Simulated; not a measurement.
# Random rutile alloy of IrO2 and SiO2 (96 atoms): cost and accuracy of settings, part 3 of 3

One fixed geometry of random rutile alloy of IrO2 and SiO2 (96 atoms) is solved on a ladder of settings. A setting counts as converged where the r.m.s. difference of forces stays under 1 % of the r.m.s. force.

Kohn-Sham DFT, PBE, PAW (set soft_2), plane waves.

The cell: 20 Si, 64 O and 12 Ir. The host structure and its lattice constant were typed by rule, without a check against the phase diagram. The main run has no spin polarisation. No spin–orbit coupling is included.

So far. Step 9 (Cutoff 600 eV): Forces differ from the reference by 2.1 meV/Å r.m.s., 0.058 % of their size, well within a tolerance of 1 %; the energy by -4.6 meV/atom and the pressure by -0.024 GPa. It took 66 s and 15 cycles; the reference's time can't be set against it, since the two runs asked for unlike analyses. Step 10 (K-mesh 3×3×2): Forces differ from the reference by 20 meV/Å r.m.s., 0.56 % of their size, within a tolerance of 1 %; the energy by +0.23 meV/atom.

### 11. Other settings

LDA has no gradient correction and tends to overbind. Changed here: hamiltonian.xc = "lda", scf.mixing.algorithm = "msr1" and scf.mixing.beta = 0.2.

This step: Kohn-Sham DFT, LDA, PAW (set soft_2), plane waves.

File input.yaml:

```yaml
crystal:
  lattice:
    - [8.5972, 0.0, 0.0]
    - [0.0, 8.5972, 0.0]
    - [0.0, 0.0, 11.3936]
  atoms:
    [... the 96 atom lines of step 2 ...]
kpoints:
  mp_grid: { grid: [2, 2, 1] }
hamiltonian:
  xc: lda
scf:
  occupations: { method: fermi_dirac, width: 0.025 }
  mixing: { algorithm: msr1, beta: 0.2 }
output:
  forces: true
  stress: true
  populations: true
  dos:
    method: { smearing: { sigma: 0.08 } }
    de: 0.1
    projected: { site_lists: { Ir: [Ir], O: [O], Si: [Si] } }
  eigenvalues: true
```

Started as:

```
dft run input.yaml --threads 8 --pin off --max-ram 15872MiB --backend cpu --events-out ev --progress --plain --runs-dir out
```

Numbers of over 12 decimals in the logs are rounded to 6 here.

Log:

```text
[...]
Crystal: 96 atoms, lattice volume = 842.122 Å³
Basis set: ecut = 420 eV, 16479 PW (Γ)
Bands: 430, of which v1, the nominal top of the filled ones, is band 334 counted from 1 (333 counted from 0)
Symmetry: 1 space group operations
[...]
k-points: 4
[...]
SCF iter   1: F=—  HF=-187671.561043 eV  |F-HF|=—  |Δ(HF+E_count)|=         —  Δρ=2.37e-2  dr2=7.70e0  ethr=1.77e-3  ⟨swp⟩=6.0  Hψ=7183  notcnv=0  defer=97
[...]
SCF iter  24: F=—  HF=-187670.504196 eV  |F-HF|=—  |Δ(HF+E_count)|=   8.56e-9  Δρ=1.77e-6  dr2=1.31e-7  ethr=1.50e-11  ⟨swp⟩=12.8  Hψ=7864  notcnv=0
SCF iter  25: F=-187670.504196 eV  HF=-187670.504196 eV  |F-HF|=5.83e-8  |Δ(HF+E_count)|=   7.89e-9  Δρ=1.40e-6  dr2=6.37e-8  ethr=1.50e-11  ⟨swp⟩=3.0  Hψ=3171  notcnv=0
SCF 1 converged in 25 iterations: F = -187670.504196 eV  dr2 = 6.37e-8
[...]
SCF converged after 25 iterations
Free energy (F): -187670.504196 eV
[...]
Internal energy: -187670.443913 eV  (E = F + TS)
E sigma→0 (E₀):  -187670.474054 eV
Entropy (-TS):   -0.060284 eV (-0.628 meV/atom)
Fermi energy:    13.381220 eV
[...]
Σ components = -187670.504196   (vs F -187670.504196, Δ=0.00e0)
--- Forces (eV/Å), atoms counted from 1 ---
  atom   1  Si    -5.76199183    -5.01511587    -1.51322475
  atom   2  Si     0.46726533     0.91699714    -1.17325876
  atom   3  O      4.28471250     3.69685663     0.92830319
  atom   4  O     -3.07423599    -4.85897735    -0.42318173
[...]
atom  96  O     -1.39546899     1.27333871     2.64060773
  max |Σ_I F_I| component: 1.85e-4 eV/Å
--- Stress (GPa, compression-positive) ---
       12.852964       0.963484       1.241318
        0.963484      13.207976      -1.112606
        1.241318      -1.112606      26.594626
  P = ⅓ Tr σ = 17.5519 GPa (175.519 kbar)
--- Band table (eV) ---
[...]
--- Löwdin populations: 96 sites ---
  site symbol       q [e]
     0     Si      2.4441
     1     Si      2.5322
     2      O      6.6801
[...]
95      O      6.6697
  spilling = 0.008437 (of n_electrons = 668.000000)
```

Run time: 46 s. Hardware: 8 threads of Arm Neoverse V2, shared host; peak memory 6 GiB; 6 min of CPU time.

Forces differ from the reference by 184 meV/Å r.m.s., 5.1 % of their size; the pressure by -16 GPa.

### 12. The ladder side by side

Differences are against the plane-wave reference (Kohn-Sham DFT, PBE, PAW (set soft_2), plane waves), whose r.m.s. force component is 3.63 eV/Å. Energies are set beside the reference only for runs with its functional, potentials and electron count. The program adds a Pulay correction for the finite basis to its stress, so pressure follows the cutoff otherwise than in a code without one. Times are for 8 threads of Arm Neoverse V2, shared host. The reference's time includes the DOS, ELF and grids, which some other runs skip.

| run | Δ force, r.m.s. (meV/Å) | share of r.m.s. force (%) | Δ energy (meV/atom) | Δ pressure (GPa) | cycles | time | host memory (GiB) |
| --- | --- | --- | --- | --- | --- | --- | --- |
| reference | - | - | - | - | 15 | 45 s | 6.2 |
| functional PBEsol | 114 | 3.13 | - | -8.45 | 15 | 40 s | 6.1 |
| accuracy high | 0.028 | 8.0e-4 | 0 | 0 | 19 | 46 s | 6.2 |
| Γ point alone | 81.6 | 2.25 | 4.30 | -0.0435 | 17 | 9.3 s | 1.4 |
| dispersion D3(BJ)+ATM | 2.58 | 0.0711 | - | -3.83 | 15 | 41 s | 6.2 |
| own harder PAW set (930 eV) | 7.27 | 0.200 | - | 0.0256 | 20 | 3.5 min | 12 |
| support functions medium | 2.79 | 0.0769 | -5.92 | -0.0333 | 16 | 1.7 min | 2.6 |
| cutoff 600 eV | 2.10 | 0.058 | -4.58 | -0.0238 | 15 | 66 s | 9.9 |
| k-mesh 3×3×2 | 20.2 | 0.557 | 0.231 | 0.0169 | 15 | 3.1 min | 9.8 |
| hamiltonian.xc = "lda", scf.mixing.algorithm = "msr1" and scf.mixing.beta = 0.2 | 184 | 5.08 | - | -15.9 | 25 | 46 s | 6.0 |

### 13. The reference in detail

The comparisons rest on this run, so its electronic structure is set out here.

Neighbours are counted within 2.16 Å (O-Si), 2.48 Å (O-Ir).

Length of the force by element and coordination:

| element | coordination | atoms | mean length of the force (eV/Å) | spread | least | most |
| --- | --- | --- | --- | --- | --- | --- |
| Ir | all | 12 | 9.58 | 4.89 | 3.21 | 17.7 |
| O | all | 64 | 4.76 | 3.32 | 0.423 | 17.7 |
| O | 2 | 1 | 5.13 | 0 | 5.13 | 5.13 |
| O | 3 | 63 | 4.75 | 3.35 | 0.423 | 17.7 |
| Si | all | 20 | 2.98 | 1.82 | 0.979 | 7.98 |
| Si | 5 | 1 | 3.35 | 0 | 3.35 | 3.35 |
| Si | 6 | 19 | 2.96 | 1.86 | 0.979 | 7.98 |

Intrinsic-atomic-orbital charges by element and coordination:

| element | coordination | atoms | mean charge (e) | spread | least | most |
| --- | --- | --- | --- | --- | --- | --- |
| Ir | all | 12 | 1.44 | 0.0829 | 1.33 | 1.64 |
| O | all | 64 | -0.750 | 0.0668 | -0.821 | -0.585 |
| O | 2 | 1 | -0.790 | 0 | -0.790 | -0.790 |
| O | 3 | 63 | -0.750 | 0.0671 | -0.821 | -0.585 |
| Si | all | 20 | 1.53 | 0.0355 | 1.47 | 1.60 |
| Si | 5 | 1 | 1.55 | 0 | 1.55 | 1.55 |
| Si | 6 | 19 | 1.53 | 0.0361 | 1.47 | 1.60 |

Density of states as counts of states in windows of 1 eV (from the Fermi level), total and the larger projections:

| from (eV) | to (eV) | total | O p | Ir d | Si p |
| --- | --- | --- | --- | --- | --- |
| -18 | -13 | 0.0 | 0.0 | 0.0 | 0.0 |
| -13 | -12 | 3.1 | 1.9 | 0.3 | 0.1 |
| -12 | -11 | 19.5 | 11.8 | 3.0 | 0.7 |
| -11 | -10 | 28.8 | 17.9 | 5.6 | 1.4 |
| -10 | -9 | 37.2 | 24.3 | 7.0 | 2.7 |
| -9 | -8 | 40.7 | 28.3 | 6.0 | 3.4 |
| -8 | -7 | 43.6 | 32.1 | 5.4 | 3.3 |
| -7 | -6 | 46.6 | 36.6 | 4.5 | 3.1 |
| -6 | -5 | 51.2 | 43.0 | 4.0 | 2.0 |
| -5 | -4 | 52.5 | 46.0 | 3.6 | 1.1 |
| -4 | -3 | 43.8 | 39.4 | 2.7 | 0.4 |
| -3 | -2 | 23.9 | 17.4 | 5.4 | 0.2 |
| -2 | -1 | 30.1 | 9.7 | 18.8 | 0.4 |
| -1 | 0 | 23.6 | 9.2 | 13.3 | 0.3 |
| 0 | 1 | 11.2 | 4.7 | 6.1 | 0.1 |
| 1 | 2 | 0.0 | 0.0 | 0.0 | 0.0 |
| 2 | 3 | 9.7 | 1.9 | 3.8 | 0.4 |
| 3 | 4 | 22.8 | 5.6 | 8.6 | 1.3 |
| 4 | 5 | 25.9 | 7.7 | 7.3 | 2.2 |

The curve was stored every 0.100 eV, coarse against its broadening of 0.08 eV, so these counts are rough.

Between -26 and -18 eV lie 128 more states.

The stored curve holds about 573 of the 668 electrons; the rest, give or take the few that broadening carries across the Fermi level, lie in deeper levels below its range.

The levels nearest the highest filled one (over half full), pooled over k-points and spins:

| level less the highest filled one (eV) | occupation |
| --- | --- |
| -0.0622 | 1.90 |
| -0.0565 | 1.88 |
| -0.0345 | 1.73 |
| -0.0326 | 1.71 |
| -0.0215 | 1.59 |
| 0 | 1.24 |
| 0.0293 | 0.67 |
| 0.0296 | 0.666 |
| 0.0486 | 0.378 |
| 0.0738 | 0.157 |
| 0.0946 | 0.071 |
| 0.0989 | 0.06 |

Valence density in the ab plane at fractional z = 0.001, with atoms of Si and O and Ir within 0.2 Å of it. It is the smooth field of the valence electrons, not physical close to the nuclei.

Ten even steps from '0' (0.0 e/Å³) to '9' (8.8 e/Å³), each cell a mean:
```
000000000000000000000000
000000001100000000001100
000000025410000000026410
000000047610000000037620
000000024310000000014310
000000001000000000000000
001331000000001331000000
002672000000002673000000
002562000000002563000000
001220000012211121000000
000000000047841000000000
000000000159971000000000
000000000137851000000000
000000012113420000011100
000000156310000000035310
000000157400000000147510
000000023100000000024200
000000000000000000000000
000110000000000110000000
002541000000002552000000
013761000000003772000000
002330000000001431000000
000100000000000100000000
000000000000000000000000
```
Columns run along a (8.6 Å), rows up along b (8.6 Å). Atoms in or near the plane, at fractional coordinates: Si at (0.02, 0.02), O at (0.15, 0.14), O at (0.34, 0.36), Si at (0.00, 0.49), O at (0.16, 0.66), O at (0.35, 0.85), Si at (0.50, 0.00), O at (0.65, 0.14), O at (0.84, 0.35), Ir at (0.49, 0.51), O at (0.66, 0.66), O at (0.85, 0.85).

Electrostatic potential energy in the ab plane at fractional z = 0.001, with atoms of Si and O and Ir within 0.2 Å of it. With pseudopotentials it is smooth inside the atoms' cores, unlike the true potential.

Ten even steps from '_' (-47 eV) to '@' (18 eV), each cell a mean:
```
..::++%%@@@@@@@@@@%%==____::**%%@@@@@@@@@@@@##--
++**%%@@@@@@@@%%####**==--++%%@@@@@@@@%%**##%%##
%%%%@@@@@@@@@@++::--######%%@@@@@@@@@@++::--##@@
@@@@@@@@@@@@%%--__::**@@@@@@@@@@@@@@%%==..::**@@
@@@@@@@@@@@@%%++--==%%@@@@@@@@@@@@@@@@**--==%%@@
@@@@@@@@%%@@%%%%%%%%@@@@@@@@@@@@%%%%@@@@%%@@@@@@
@@@@%%++==##%%@@@@@@@@@@@@@@%%++==**%%@@@@@@@@@@
@@@@**::..==%%@@@@@@@@@@@@@@**::..==%%@@@@@@@@@@
@@@@**::::++@@@@@@@@%%%%%%%%**::::++@@@@@@@@@@@@
##%%%%****%%@@@@@@%%**----++##****%%@@@@@@@@%%##
::==##@@@@@@@@@@@@##::____..++%%@@@@@@@@@@%%++::
__..**%%@@@@@@@@@@**..______++%%@@@@@@@@@@##--__
__::**%%@@@@@@@@%%**..____..**%%@@@@@@@@@@##--__
::==##@@@@@@@@##++**++::::==##@@@@@@@@%%####**--
##%%%%@@@@@@##--..--######%%@@@@@@@@%%==::--####
@@@@@@@@@@@@**::..--%%@@@@@@@@@@@@@@%%--..--##@@
@@@@@@@@@@@@%%++==**@@@@@@@@@@@@@@@@%%++--++%%@@
@@@@@@@@@@%%%%%%%%@@@@@@@@@@@@@@@@@@@@%%%%@@@@@@
@@@@%%**##%%%%@@@@@@@@@@@@@@@@####%%@@@@@@@@@@@@
@@%%++::::**%%@@@@@@@@@@@@@@**::::**@@@@@@@@@@@@
####--..::**@@@@@@@@@@%%%%%%==....++@@@@@@@@@@%%
--====--==%%@@@@@@%%##****##**====##@@@@@@@@##++
__..==##%%@@@@@@@@%%++::..--##%%%%@@@@@@@@%%**::
____--##@@@@@@@@@@##--____..**%%@@@@@@@@@@%%++__
```
Columns run along a (8.6 Å; values clipped at the 3rd and 97th percentile), rows up along b (8.6 Å). Atoms in or near the plane, at fractional coordinates: Si at (0.02, 0.02), O at (0.15, 0.14), O at (0.34, 0.36), Si at (0.00, 0.49), O at (0.16, 0.66), O at (0.35, 0.85), Si at (0.50, 0.00), O at (0.65, 0.14), O at (0.84, 0.35), Ir at (0.49, 0.51), O at (0.66, 0.66), O at (0.85, 0.85).

Mean intrinsic-atomic-orbital charges: Ir +1.44, O -0.75, Si +1.53 e. Within 0.4 eV of the Fermi level the largest share is Ir d (55 % of the projected weight).

### 14. Structure statistics

Bonds and neighbours are counted at the geometry of the runs.

Density 7.67 g/cm³, 8.772 Å³ an atom.

g(r), total and by pair (bins of 0.2 Å):

| r (Å) | total | O-O | O-Si | O-Ir | Si-Si | Si-Ir | Ir-Ir |
| --- | --- | --- | --- | --- | --- | --- | --- |
| 1.50 | 0.06 | 0.00 | 0.21 | 0.00 | 0.00 | 0.00 | 0.00 |
| 1.70 | 1.25 | 0.00 | 2.86 | 2.75 | 0.00 | 0.00 | 0.00 |
| 1.90 | 2.44 | 0.00 | 5.41 | 5.62 | 0.00 | 0.00 | 0.00 |
| 2.10 | 0.36 | 0.07 | 0.75 | 0.72 | 0.00 | 0.00 | 0.00 |
| 2.30 | 0.30 | 0.68 | 0.00 | 0.00 | 0.00 | 0.00 | 0.00 |
| 2.50 | 1.22 | 2.75 | 0.00 | 0.00 | 0.00 | 0.00 | 0.00 |
| 2.70 | 1.74 | 3.73 | 0.00 | 0.00 | 0.23 | 1.12 | 0.60 |
| 2.90 | 0.68 | 1.10 | 0.00 | 0.00 | 2.06 | 1.33 | 1.67 |
| 3.10 | 0.73 | 0.84 | 0.66 | 0.57 | 0.86 | 0.42 | 1.44 |
| 3.30 | 1.58 | 0.23 | 2.08 | 2.27 | 5.15 | 4.04 | 5.91 |
| 3.50 | 0.77 | 0.20 | 1.04 | 0.98 | 2.10 | 2.31 | 1.56 |
| 3.70 | 0.78 | 0.73 | 1.07 | 0.95 | 0.00 | 0.11 | 0.00 |
| 3.90 | 0.83 | 0.22 | 1.62 | 1.65 | 0.00 | 0.00 | 0.00 |
| 4.10 | 0.66 | 0.66 | 0.71 | 0.70 | 0.78 | 0.32 | 0.27 |
| 4.30 | 1.79 | 1.52 | 2.18 | 2.19 | 0.72 | 1.81 | 1.51 |
| 4.50 | 1.11 | 1.25 | 1.13 | 1.16 | 0.67 | 0.28 | 0.24 |
| 4.70 | 0.96 | 2.12 | 0.04 | 0.06 | 0.00 | 0.00 | 0.00 |
| 4.90 | 0.60 | 1.05 | 0.30 | 0.18 | 0.07 | 0.34 | 0.20 |
| 5.10 | 1.29 | 1.01 | 1.15 | 1.25 | 2.87 | 3.03 | 1.96 |
| 5.30 | 1.25 | 1.02 | 1.05 | 0.96 | 2.94 | 3.15 | 3.35 |
| 5.50 | 1.06 | 0.91 | 1.43 | 1.48 | 0.17 | 0.14 | 0.00 |
| 5.70 | 0.58 | 0.27 | 0.87 | 0.92 | 0.31 | 0.77 | 0.29 |
| 5.90 | 0.43 | 0.35 | 0.53 | 0.56 | 0.29 | 0.36 | 0.26 |
| 6.10 | 0.91 | 1.46 | 0.39 | 0.40 | 0.81 | 0.68 | 0.75 |
| 6.30 | 0.91 | 0.58 | 1.49 | 1.37 | 0.09 | 0.21 | 0.00 |
| 6.50 | 1.46 | 1.17 | 2.02 | 2.07 | 0.35 | 0.23 | 0.00 |
| 6.70 | 1.61 | 2.04 | 1.18 | 1.22 | 1.38 | 1.61 | 1.86 |
| 6.90 | 1.10 | 1.06 | 0.77 | 0.82 | 2.71 | 2.44 | 2.44 |

Bonds by pair of elements; cutoffs follow the first minimum of g(r), held within bounds set by covalent radii, and pairs that aren't listed don't count as bonded:

| pair A-B | cutoff (Å) | bonds | mean length (Å) | spread (Å) | shortest (Å) | B about A | A about B |
| --- | --- | --- | --- | --- | --- | --- | --- |
| O-Si | 2.16 | 119 | 1.85 | 0.101 | 1.56 | 1.86 | 5.95 |
| O-Ir | 2.48 | 72 | 1.87 | 0.104 | 1.61 | 1.12 | 6 |

How many atoms have how many bonded neighbours:

| element | mean | 2 | 3 | 5 | 6 |
| --- | --- | --- | --- | --- | --- |
| Ir | 6 | 0 | 0 | 0 | 12 |
| O | 2.98 | 1 | 63 | 0 | 0 |
| Si | 5.95 | 0 | 0 | 1 | 19 |

Bond angles (no mean is given where the spread exceeds 20°):

| angle | count | mean (°) | spread (°) |
| --- | --- | --- | --- |
| O-Si-O | 295 | - | - |
| O-Ir-O | 180 | - | - |
| Ir-O-Si | 83 | 120 | 14.6 |
| Si-O-Si | 77 | 120 | 13.6 |
| Ir-O-Ir | 30 | 120 | 14.7 |

Oxygen atoms by the number of network formers (Si, P, Ge, B, Al, As, Ga) bound to them:

| network formers bound to O | O atoms | per cent |
| --- | --- | --- |
| 0 | 4 | 6.2 |
| 1 | 19 | 29.7 |
| 2 | 23 | 35.9 |
| 3 | 18 | 28.1 |

Network units: each former by its oxygen neighbours and how many of them bridge to another former:

| former | O neighbours | bridging O | atoms |
| --- | --- | --- | --- |
| Si | 5 | 4 | 1 |
| Si | 6 | 4 | 7 |
| Si | 6 | 5 | 4 |
| Si | 6 | 6 | 8 |

Bond length by coordination (bonds to H left out):

| element | coordination | atoms | mean bond length (Å) |
| --- | --- | --- | --- |
| O | 2 | 1 | 1.78 |
| O | 3 | 63 | 1.86 |
| Si | 5 | 1 | 1.82 |
| Si | 6 | 19 | 1.85 |

Rings of the network by King's shortest-path rule, up to 12 atoms, one path for each pair of neighbours; H, halogens, alkali and alkaline-earth atoms are left out, and the last column divides by all other atoms, bonded or not:

| ring size (atoms) | rings | per network atom |
| --- | --- | --- |
| 4 | 32 | 0.333 |
| 6 | 124 | 1.29 |
| 8 | 94 | 0.979 |
| 10 | 2 | 0.021 |

For some of the pairs, g(r) has its first main peak near 2.63 Å (O-O), 1.83 Å (O-Si) and 1.86 Å (O-Ir). By these cutoffs all Ir atoms have 6, 98 % of O atoms have 3 and 95 % of Si atoms have 6 bonded neighbours. Counting bonds to Si alone, not to Ir, 36 % of the oxygens join two of these atoms and 30 % one; 28 % join three; 6 % join none. The commonest Si unit has 6 oxygens, 6 of them shared with other formers (8 of 20 atoms). Rings of 6 atoms are the most common (49 % of those counted); sizes run from 4 to 10.

The surroundings of O29, which has 2 bonded neighbours where the commonest count for O is 3, nearest first, numbered as they follow in the input and with coordinates relative to it.

| atom | x | y | z | distance (Å) | bonds | intrinsic-atomic-orbital charge (e) | Fx | Fy | Fz (eV/Å) |
| --- | --- | --- | --- | --- | --- | --- | --- | --- | --- |
| O29 | 0.00 | 0.00 | 0.00 | 0.00 | 2 | -0.79 | 3.81 | -2.66 | -2.19 |
| Si1 | -0.58 | 0.89 | -1.32 | 1.69 | 6 | 1.58 | -5.89 | -5.14 | -1.60 |
| Ir7 | -0.73 | 0.79 | 1.54 | 1.87 | 6 | 1.43 | -1.46 | -2.24 | -1.79 |
| Si26 | 1.53 | -1.54 | -0.01 | 2.17 | 5 | 1.55 | -1.36 | 2.04 | 2.28 |
| O54 | -1.55 | 1.54 | 0.08 | 2.19 | 3 | -0.72 | -1.49 | 2.71 | -3.99 |
| O76 | -1.98 | -0.53 | -1.39 | 2.47 | 3 | -0.78 | -0.69 | -0.49 | 1.16 |
| O3 | 0.52 | 1.99 | -1.48 | 2.53 | 3 | -0.79 | 4.39 | 3.82 | 1.00 |
| O27 | 0.63 | -2.16 | -1.31 | 2.61 | 3 | -0.79 | -0.48 | -1.25 | -1.37 |
| O9 | 0.56 | 2.05 | 1.57 | 2.64 | 3 | -0.60 | -1.08 | -1.01 | -8.69 |
| O82 | -1.99 | -0.72 | 1.61 | 2.66 | 3 | -0.80 | 0.10 | 1.89 | -4.32 |
| O28 | 2.29 | -0.58 | -1.30 | 2.70 | 3 | -0.80 | -0.04 | 0.64 | -1.17 |
| O33 | 0.49 | -2.27 | 1.47 | 2.75 | 3 | -0.81 | 2.61 | 1.54 | 0.01 |
| O34 | 2.29 | -0.57 | 1.52 | 2.81 | 3 | -0.80 | -0.85 | -0.97 | -0.53 |
| O35 | 0.12 | -0.14 | 2.85 | 2.86 | 3 | -0.76 | 2.85 | -3.16 | 4.83 |
| O47 | 0.12 | -0.19 | -2.95 | 2.96 | 3 | -0.82 | -0.09 | 1.33 | 1.97 |

The column of bonds counts only the pairs O-Si within 2.16 Å, O-Ir within 2.48 Å; other neighbours, such as metal atoms beside each other in a compound, aren't counted, and periodic images can show an atom twice.

### 15. Outcome

```yaml
free_energy_per_atom: -2002.4504 eV/atom
density: 7.675 g/cm³
pressure: 33.43 GPa
r_m_s_force_component: 3.627 eV/Å
wall_time_of_the_10_dft_runs: 13 min
```

In words: Tightening the reference moves its forces by 0.058 % with a cutoff of 600 eV, 0.56 % with the k-mesh 3×3×2 and 8.0e-4 % with the preset high at the same cutoff, within the tolerance. Of the other numerical variants, support functions medium (0.077 %) stays within 1 % of the reference; Γ point alone (2.3 %) lies over 1 %. Among the changes of functional, dispersion, potentials or spin set against this reference that can be judged, functional PBEsol moves the forces most, by 114 meV/Å r.m.s. (3.1 %). Left aside here: hamiltonian.xc = "lda", scf.mixing.algorithm = "msr1" and scf.mixing.beta = 0.2 (184 meV/Å). At 96 atoms the run with support functions medium takes roughly 2.2 times the time of plane waves (whose run also made extra analyses, so the like-for-like ratio is larger), in 16 SCF cycles against 15. In energy the support functions at preset levels lie below plane waves at 420 eV. Their grid holds more waves than that cutoff, so part of the difference is likely the reference's own basis error.

12 levels are partly filled, by over 2 % (on the run's k-points): no clear gap opens at this level. With the cutoffs above, all Ir atoms have 6, 98 % of O atoms have 3 and 95 % of Si atoms have 6 bonded neighbours.

Caveats: The geometry was built by rule, was displaced at random and isn't relaxed at this level: its force components are 3.6 eV/Å r.m.s. The stress is far from hydrostatic: its diagonal is 28.2, 28.6, 43.5 GPa, compression counted positive. The pressure of 33 GPa belongs to a cell and atoms that aren't relaxed at this level.

[Logs are printed without paths, hosts, clocks, repeated set-up lines and the standing remarks that a program may print on its own settings, such as how far it seeks lower states.]

[Hosts, paths, dates, database ids (printed as entryN), source tags and the programs' standing remarks are cut or masked in the printed files.]
